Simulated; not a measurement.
# Ir(111) / 4.5 Å / 7 layers Os(0001) / 5.5 Å / Ir(111) under bias

Does scattering inside the middle film matter for Ir(111) / 4.5 Å / 7 layers Os(0001) / 5.5 Å / Ir(111)?

Program: an electronic-structure code. Level of theory: plane-wave DFT, PBE, PAW files; density and current solved under bias between two reservoirs (Landauer), atoms on ideal sites; PAW set soft_1. Results are calculated unless marked as measured.

### Step 1. The structure

The cell holds 29 atoms: 22 Ir and 7 Os. Cell: a = 2.715 Å, b = 2.715 Å, c = 81.477 Å, α = 90.0°, β = 90.0°, γ = 120.0°. It derives from Ir and Os. Regions: left lead, 11 atoms (11 Ir); right lead, 11 atoms (11 Ir); film, 7 atoms (7 Os). Vacuum lies along c.

### Step 2. With a voltage probe of 25 meV

The density is solved on a 8×8 mesh with one point along the slab's normal, since vacuum closes the cell; the transmission takes a finer 16×16 mesh, because tunnelling weighs small parts of the zone. The current is taken at 300 K, and the energy step of 0.036 eV resolves that Fermi function; the density is filled with the wider smearing of 0.1 eV, which the coarser mesh needs. The outer part of each lead acts as a reservoir. The middle film gets a voltage probe: a level width of 0.025 eV and a Fermi level of its own, at which no net current enters it.

Input file input.yaml:

```yaml
crystal:
  lattice:
    - [2.7148657757, 0.0, 0.0]
    - [-1.3574328878, 2.3511427296, 0.0]
    - [0.0, 0.0, 81.4769476626]
  atoms:
    - { symbol: Ir, position: [0.0, 0.0, 0.0859138714] }
    - { symbol: Ir, position: [0.3333333333, 0.6666666667, 0.1131200774] }
    - { symbol: Ir, position: [0.6666666667, 0.3333333333, 0.1403262834] }
    - { symbol: Ir, position: [0.0, 0.0, 0.1675324894] }
    - { symbol: Ir, position: [0.3333333333, 0.6666666667, 0.1947386954] }
    - { symbol: Ir, position: [0.6666666667, 0.3333333333, 0.2219449014] }
    - { symbol: Ir, position: [0.0, 0.0, 0.2491511074] }
    - { symbol: Ir, position: [0.3333333333, 0.6666666667, 0.2763573135] }
    - { symbol: Ir, position: [0.6666666667, 0.3333333333, 0.3035635195] }
    - { symbol: Ir, position: [0.0, 0.0, 0.3307697255] }
    - { symbol: Ir, position: [0.3333333333, 0.6666666667, 0.3579759315] }
    - { symbol: Os, position: [0.6666666667, 0.3333333333, 0.4132062774] }
    - { symbol: Os, position: [0.3333333333, 0.6666666667, 0.4400919499] }
    - { symbol: Os, position: [0.6666666667, 0.3333333333, 0.4669776224] }
    - { symbol: Os, position: [0.3333333333, 0.6666666667, 0.4938632949] }
    - { symbol: Os, position: [0.6666666667, 0.3333333333, 0.5207489674] }
    - { symbol: Os, position: [0.3333333333, 0.6666666667, 0.5476346399] }
    - { symbol: Os, position: [0.6666666667, 0.3333333333, 0.5745203124] }
    - { symbol: Ir, position: [0.0, 0.0, 0.6420240685] }
    - { symbol: Ir, position: [0.3333333333, 0.6666666667, 0.6692302745] }
    - { symbol: Ir, position: [0.6666666667, 0.3333333333, 0.6964364805] }
    - { symbol: Ir, position: [0.0, 0.0, 0.7236426865] }
    - { symbol: Ir, position: [0.3333333333, 0.6666666667, 0.7508488926] }
    - { symbol: Ir, position: [0.6666666667, 0.3333333333, 0.7780550986] }
    - { symbol: Ir, position: [0.0, 0.0, 0.8052613046] }
    - { symbol: Ir, position: [0.3333333333, 0.6666666667, 0.8324675106] }
    - { symbol: Ir, position: [0.6666666667, 0.3333333333, 0.8596737166] }
    - { symbol: Ir, position: [0.0, 0.0, 0.8868799226] }
    - { symbol: Ir, position: [0.3333333333, 0.6666666667, 0.9140861286] }
kpoints:
  mp_grid: { grid: [8, 8, 1] }
hamiltonian:
  xc: pbe
  pseudopotentials: { kind: paw, paw: { folder: soft_1 } }
scf:
  occupations: { method: fermi_dirac, width: 0.1 }
  max_iter: 80
output:
  current_voltage:
    leads: [[4, 5], [22, 23]]
    bias: [0.5]
    kmesh: [16, 16]
    de: 0.036
    electrode_ends: [10, 18]
    voltage_probe: { sites: [11, 17], broadening: 0.025 }
  write_potential: true
  write_density: true
  volumetric_format: npy
```

Command:

```bash
$ dft run input.yaml --threads 4 --pin off --max-ram 15360MiB --backend cpu --events-out ev --progress --plain --runs-dir out
```

Numbers of over 12 decimals in the logs are rounded to 6 here.

Log:

```text
Engine: dft, aarch64-unknown-linux-gnu
Pseudopotentials: kind: paw
Pseudopotential: Ir, paw, valence charge 17, recommended cutoff 420 eV (normal), soft_1/Ir.paw
Pseudopotential: Os, paw, valence charge 16, recommended cutoff 420 eV (normal), soft_1/Os.paw
Functional definition: PBE
  parameter kappa = 0.804
  parameter beta = 0.066725
  exchange = pbe_x(kappa = kappa, mu = beta*pi^2/3)
  correlation = pbe_c(beta = beta)
Crystal: 29 atoms, lattice volume = 520.070 Å³
Basis set: ecut = 420 eV, 10275 PW (Γ)
Bands: 292, of which v1, the nominal top of the filled ones, is band 243 counted from 1 (242 counted from 0)
Symmetry: 6 space group operations
Space group: P3m1 (ITA 156), of the structure as read, at distance tolerance 8.0e-5 Å
k-points: 10 of 64 (time reversal used)
Non-local potential: Ir, projectors of the file, l = 0: 3, l = 1: 2, l = 2: 2, l = 3: 1
Non-local potential: Os, projectors of the file, l = 0: 3, l = 1: 2, l = 2: 2, l = 3: 1
PAW form: soft (Blöchl's): semilocal exchange-correlation on the pseudo side does not see the compensation charge
PAW one-centre angular grid: Ir, 590 points (default); XC on 64 Gauss nodes
PAW one-centre angular grid: Os, 590 points (default); XC on 64 Gauss nodes
Initial wavefunctions: pseudopotential atomic-orbital guess
Functional: x = pbe(κ = 0.804, μ = 0.219515), c = pbe(β = 0.066725)
SCF iter   1: F=—  HF=-342309.044642 eV  |F-HF|=—  |Δ(HF+E_count)|=         —  Δρ=4.74e-2  dr2=2.29e2  ethr=3.10e-3  ⟨swp⟩=6.8  Hψ=10973  notcnv=0  defer=50
preconditioner: auto → LDOS  [metal: Δε(μ)=0.008 eV  Ē_g=6.508 eV  σ=0.100 eV  W_gap=0.02  n_scr=122 (ndim 8)  ℏωp=26.0 eV  f_vac=0.176  D(μ)=33.11/eV (n_scr^D=418)  β→1.0]
SCF iter   2: F=—  HF=-342307.991364 eV  |F-HF|=—  |Δ(HF+E_count)|=    1.05e0  Δρ=3.36e-2  dr2=1.79e1  ethr=3.10e-3  ⟨swp⟩=3.7  Hψ=7133  notcnv=0  defer=89
SCF iter   3: F=—  HF=-342305.796628 eV  |F-HF|=—  |Δ(HF+E_count)|=    2.19e0  Δρ=9.32e-3  dr2=2.49e0  ethr=3.10e-3  ⟨swp⟩=2.4  Hψ=4939  notcnv=0  defer=89
SCF iter   4: F=—  HF=-342305.523628 eV  |F-HF|=—  |Δ(HF+E_count)|=   2.73e-1  Δρ=2.22e-3  dr2=1.55e-1  ethr=5.12e-4  ⟨swp⟩=2.9  Hψ=5222  notcnv=0  defer=92
SCF iter   5: F=—  HF=-342305.510765 eV  |F-HF|=—  |Δ(HF+E_count)|=   1.29e-2  Δρ=7.73e-4  dr2=2.31e-2  ethr=3.18e-5  ⟨swp⟩=2.8  Hψ=4919  notcnv=0  defer=92
SCF iter   6: F=—  HF=-342305.511358 eV  |F-HF|=—  |Δ(HF+E_count)|=   5.93e-4  Δρ=2.64e-4  dr2=2.07e-3  ethr=4.75e-6  ⟨swp⟩=1.9  Hψ=3668  notcnv=0  defer=92
SCF iter   7: F=—  HF=-342305.511503 eV  |F-HF|=—  |Δ(HF+E_count)|=   1.45e-4  Δρ=9.72e-5  dr2=3.70e-4  ethr=4.26e-7  ⟨swp⟩=2.2  Hψ=4064  notcnv=0  defer=92
SCF iter   8: F=—  HF=-342305.511542 eV  |F-HF|=—  |Δ(HF+E_count)|=   3.96e-5  Δρ=3.99e-5  dr2=5.72e-5  ethr=7.62e-8  ⟨swp⟩=2.1  Hψ=3931  notcnv=0  defer=92
SCF iter   9: F=—  HF=-342305.512881 eV  |F-HF|=—  |Δ(HF+E_count)|=   1.34e-3  Δρ=1.52e-5  dr2=4.23e-6  ethr=1.18e-8  ⟨swp⟩=2.4  Hψ=4428  notcnv=0  defer=92
SCF iter  10: F=—  HF=-342305.512880 eV  |F-HF|=—  |Δ(HF+E_count)|=   4.97e-7  Δρ=5.07e-6  dr2=3.43e-7  ethr=8.70e-10  ⟨swp⟩=2.9  Hψ=5162  notcnv=0  defer=92
SCF iter  11: F=-342305.512880 eV  HF=-342305.512880 eV  |F-HF|=2.76e-8  |Δ(HF+E_count)|=   5.64e-8  Δρ=2.02e-6  dr2=5.80e-8  ethr=2.06e-11  ⟨swp⟩=11.0  Hψ=8723  notcnv=0
SCF 1 converged in 11 iterations: F = -342305.512880 eV  dr2 = 5.80e-8
  greatest PAW one-centre occupation: 1.000 electrons in one spin orbital (limit 2), on the Ir atom at site 2 (counted from 0), in its partial waves of l = 0
bias +0 V, iteration  1: dr2 3.57e-2 eV, mean Fermi level 19.1657 eV
bias +0 V, iteration  2: dr2 2.14e-3 eV, mean Fermi level 19.1677 eV
bias +0 V, iteration  3: dr2 4.25e-4 eV, mean Fermi level 19.1671 eV
bias +0 V, iteration  4: dr2 2.34e-5 eV, mean Fermi level 19.1673 eV
bias +0 V, iteration  5: dr2 4.19e-6 eV, mean Fermi level 19.1675 eV
bias +0 V, iteration  6: dr2 6.61e-7 eV, mean Fermi level 19.1675 eV
bias +0 V, iteration  7: dr2 6.91e-8 eV, mean Fermi level 19.1676 eV
transmission: 207 of 2070 steps passed
transmission: 414 of 2070 steps passed
[...]
transmission: 2070 of 2070 steps passed
bias +0.5 V, iteration  1: dr2 1.94e3 eV, mean Fermi level 19.1194 eV
bias +0.5 V, iteration  2: dr2 5.66e2 eV, mean Fermi level 19.1299 eV
bias +0.5 V, iteration  3: dr2 1.47e0 eV, mean Fermi level 19.1233 eV
bias +0.5 V, iteration  4: dr2 5.38e-1 eV, mean Fermi level 19.1240 eV
bias +0.5 V, iteration  5: dr2 3.23e-3 eV, mean Fermi level 19.1241 eV
bias +0.5 V, iteration  6: dr2 1.27e-4 eV, mean Fermi level 19.1241 eV
bias +0.5 V, iteration  7: dr2 6.56e-5 eV, mean Fermi level 19.1241 eV
bias +0.5 V, iteration  8: dr2 3.22e-6 eV, mean Fermi level 19.1240 eV
bias +0.5 V, iteration  9: dr2 5.07e-7 eV, mean Fermi level 19.1240 eV
bias +0.5 V, iteration 10: dr2 1.11e-7 eV, mean Fermi level 19.1240 eV
bias +0.5 V, iteration 11: dr2 5.12e-9 eV, mean Fermi level 19.1240 eV
transmission: 207 of 2070 steps passed
transmission: 414 of 2070 steps passed
[...]
transmission: 2070 of 2070 steps passed
bias +0.5 V, iteration  1: dr2 6.73e-1 eV, mean Fermi level 19.1279 eV
bias +0.5 V, iteration  2: dr2 7.90e-2 eV, mean Fermi level 19.1279 eV
bias +0.5 V, iteration  3: dr2 5.19e-5 eV, mean Fermi level 19.1285 eV
bias +0.5 V, iteration  4: dr2 1.82e-5 eV, mean Fermi level 19.1285 eV
bias +0.5 V, iteration  5: dr2 1.67e-6 eV, mean Fermi level 19.1285 eV
bias +0.5 V, iteration  6: dr2 5.64e-8 eV, mean Fermi level 19.1285 eV
transmission: 207 of 2070 steps passed
transmission: 414 of 2070 steps passed
[...]
transmission: 2070 of 2070 steps passed
bias +0.5 V, iteration  1: dr2 1.95e-1 eV, mean Fermi level 19.1264 eV
bias +0.5 V, iteration  2: dr2 1.84e-2 eV, mean Fermi level 19.1264 eV
bias +0.5 V, iteration  3: dr2 7.77e-5 eV, mean Fermi level 19.1261 eV
bias +0.5 V, iteration  4: dr2 4.16e-6 eV, mean Fermi level 19.1261 eV
bias +0.5 V, iteration  5: dr2 2.55e-7 eV, mean Fermi level 19.1261 eV
bias +0.5 V, iteration  6: dr2 1.60e-8 eV, mean Fermi level 19.1261 eV
transmission: 207 of 2070 steps passed
transmission: 414 of 2070 steps passed
[...]
transmission: 2070 of 2070 steps passed
WARN: The output density's exchange-correlation potential varies sharply where the density is thin. Do not read a vacuum level from v_tot or v_xc, or from such a field of the output density. On a cell that repeats whose density bears no net charge and no dipole along the vacuum's axis use v_es (v_loc + v_h of the components); under efield.dipole_correction with no amplitude use v_es + v_field, which holds any externa [...]
SCF converged after 11 iterations
Free energy (F): -342305.512880 eV
Harris-Foulkes:  -342305.512880 eV  (|F-HF|=2.76e-8)
Internal energy: -342304.375467 eV  (E = F + TS)
E sigma→0 (E₀):  -342304.944173 eV
Entropy (-TS):   -1.137413 eV (-39.221 meV/atom)
Fermi energy:    19.165194 eV
--- Per-component energies (eV) ---
  E_band       = -5464.717743
  E_kinetic    = 15315.146860
  E_local      = -681418.086603  (includes V_loc(G=0)·N_el)
  E_nonlocal   = 5553.141024
  E_hartree    = 335184.261839
  E_xc         = -6697.819845
  E_vxc        = -7364.533901  (∫ρ·V_xc dr)
  E_paw        = -267163.630793  (= ΣΔE_a)
  E_vpaw       = -7919.054163  (= ΣTr[D̂ρ^β])
  E_aug_tail   = 0.010666  (compensation charges beyond the density's cutoff)
  E_ewald      = 256922.601384
  E_smearing   = -1.137413  (= −TS)
  E_closure    = 0.000000  (closes the sum)
  Σ components = -342305.512880   (vs F -342305.512880, Δ=0.00e0)
--- Band table (eV; the first three rows and the last of 10) ---
  k-point 0: bands = [... 239 lower, 17.9334, 17.9334, 17.9399, 17.9399, 17.9406, 17.9406, 18.1130, 18.1130, ... 45 higher]
  k-point 1: bands = [... 239 lower, 17.6073, 17.6553, 17.7475, 17.8055, 17.8061, 17.8181, 17.8698, 17.9396, ... 45 higher]
  k-point 2: bands = [... 239 lower, 18.0158, 18.0300, 18.1519, 18.2140, 18.2145, 18.2842, 18.3872, 18.3952, ... 45 higher]
  k-point 9: bands = [... 239 lower, 19.5008, 19.5880, 19.5896, 19.6729, 19.6786, 19.6788, 19.8447, 19.8462, ... 45 higher]
--- Current–voltage curve ---
  leads      : [4, 5] from 7.00 to 29.17 and [22, 23] from 52.31 to 74.48 Å, reservoirs outside 21.11 and 60.37
  electrodes : end at 29.17 and 52.31 Å
  density    : 321 bands, filled at a thermal energy of 1.000e-1 eV; current at 300 K
  bias (V)   current (A)   every other point   every other energy   edges, levels   drop (V)   electrons moved   misfit (meV)   iterations
        +0      0.0000e0            0.0000e0             0.0000e0        0.0000e0     +0.000            0.00e0           38.5   7
      +0.5     1.1049e-6           9.0821e-7            1.0896e-6       8.5543e-9     +0.494           5.72e-3           38.3   23
  At 0 V the conductance is 1.6296e-6 S, 2.5529e13 S/m².
```

Elapsed: 15 min, on 4 threads of Arm Neoverse V1, shared host; peak memory 4 GiB; 51 min of CPU time.

The column dr2 measures how far the density is from self-consistency, as an energy; F and HF (Harris–Foulkes) agree once it is small.

This step gave:

```
free energy                               : -342305.5129 eV
energy at zero smearing                   : -342304.9442 eV
Fermi energy                              : 19.17 eV
conductance at 0 V                        : 2.55e13 S/m²
conductance at 0 V per cell               : 0.02103 G₀
current at 0.5 V                          : 1.10e-6 A
voltage drop at 0.5 V                     : 0.4944 V
cell area                                 : 6.383 Å²
I/V at the lowest positive bias, per cell : 0.02852 G₀
```

Cell area 6.383 Å². The current through one cell, I by bias:

```csv
bias (V),"current through one cell, I (μA)"
0.000,0
0.500,1.10
```

Curves for up to five of the biases; the window between the two Fermi levels is ±V/2. The transmission per spin, zone mean by energy, zero at the mean Fermi level; read off at these points:

```csv
energy (eV),0 V,0.5 V
-0.540,-,0.0125
-0.504,-,0.0115
-0.468,-,0.0115
-0.432,-,0.0121
-0.396,-,0.0123
-0.360,-,0.00871
-0.324,-,0.00738
-0.288,0.0142,0.00651
-0.252,0.0160,0.00504
-0.216,0.0171,0.00542
-0.180,0.0151,0.00668
-0.144,0.0118,0.00885
-0.108,0.00825,0.0124
-0.072,0.00574,0.0140
-0.036,0.00564,0.0160
0.000,0.00694,0.0153
0.036,0.00840,0.0130
0.072,0.00747,0.0112
0.108,0.00452,0.00631
0.144,0.00356,0.00391
0.180,0.00354,0.00398
0.216,0.00315,0.00696
0.252,0.00304,0.00876
0.288,0.00266,0.00586
0.324,-,0.00373
0.360,-,0.00356
0.396,-,0.00293
0.432,-,0.00307
0.468,-,0.00362
0.504,-,0.00377
0.540,-,0.00385
```

Open channels of the leads at 0 V, zone mean against energy, zero at the Fermi level:

```csv
energy (eV),channels left,channels right
-0.288,1.41,1.41
-0.252,1.41,1.41
-0.216,1.51,1.51
-0.180,1.60,1.60
-0.144,1.65,1.65
-0.108,1.65,1.65
-0.072,1.60,1.60
-0.036,1.74,1.74
0.000,1.79,1.79
0.036,1.79,1.79
0.072,1.74,1.74
0.108,1.74,1.74
0.144,1.67,1.67
0.180,1.72,1.72
0.216,1.67,1.67
0.252,1.72,1.72
0.288,1.65,1.65
```

Hartree potential energy less that at 0 V, planar mean, 0.5 V against z:

z (Å), Hartree potential energy less that at 0 V, planar mean, 0.5 V (eV) and a bar from the least value:
```
        0     -0.047 ###############
        2      0.049 ####################
        4      0.144 ##########################
        6      0.209 ##############################
        8      0.209 ##############################
       10      0.209 ##############################
       12      0.208 ##############################
       14      0.208 ##############################
       16      0.208 ##############################
       18      0.208 ##############################
       20      0.206 ##############################
       22      0.206 ##############################
       24      0.205 ##############################
       26      0.205 ##############################
       28      0.205 ##############################
       30      0.203 ##############################
       32      0.165 ###########################
       34      0.153 ###########################
       36      0.154 ###########################
       38      0.154 ###########################
       40      0.152 ###########################
       42      0.151 ###########################
       44      0.152 ###########################
       46      0.147 ##########################
       48      0.140 ##########################
       50     -0.124 ##########
       52     -0.286 
       54     -0.289 
       56     -0.288 
       58     -0.288 
       60     -0.288 
       62     -0.288 
       64     -0.289 
       66     -0.291 
       68     -0.291 
       70     -0.291 
       72     -0.292 
       74     -0.291 
       76     -0.289 
       78     -0.212 #####
       80     -0.117 ##########
```

The biased cycles converged, and the potential of a lead differs from one period to the next by at most 39 meV, within some hundredths of an eV as wanted.

By hand: at 0.5 V the transmission averages 0.00954 per spin between −V/2 and V/2, so I ≈ G0 T V = 7.748×10⁻⁵ S × 0.00954 × 0.5 V = 3.7e-7 A, against 1.1e-6 A from the program's sum. The listed transmission is the coherent part alone; the rest of the current passes by way of the voltage probe.

[end of part 1 of 2]

[Logs are printed without paths, hosts, clocks, repeated set-up lines and the standing remarks that a program may print on its own settings, such as how far it seeks lower states.]

[Hosts, paths, dates, database ids (printed as entryN), source tags and the programs' standing remarks are cut or masked in the printed files.]
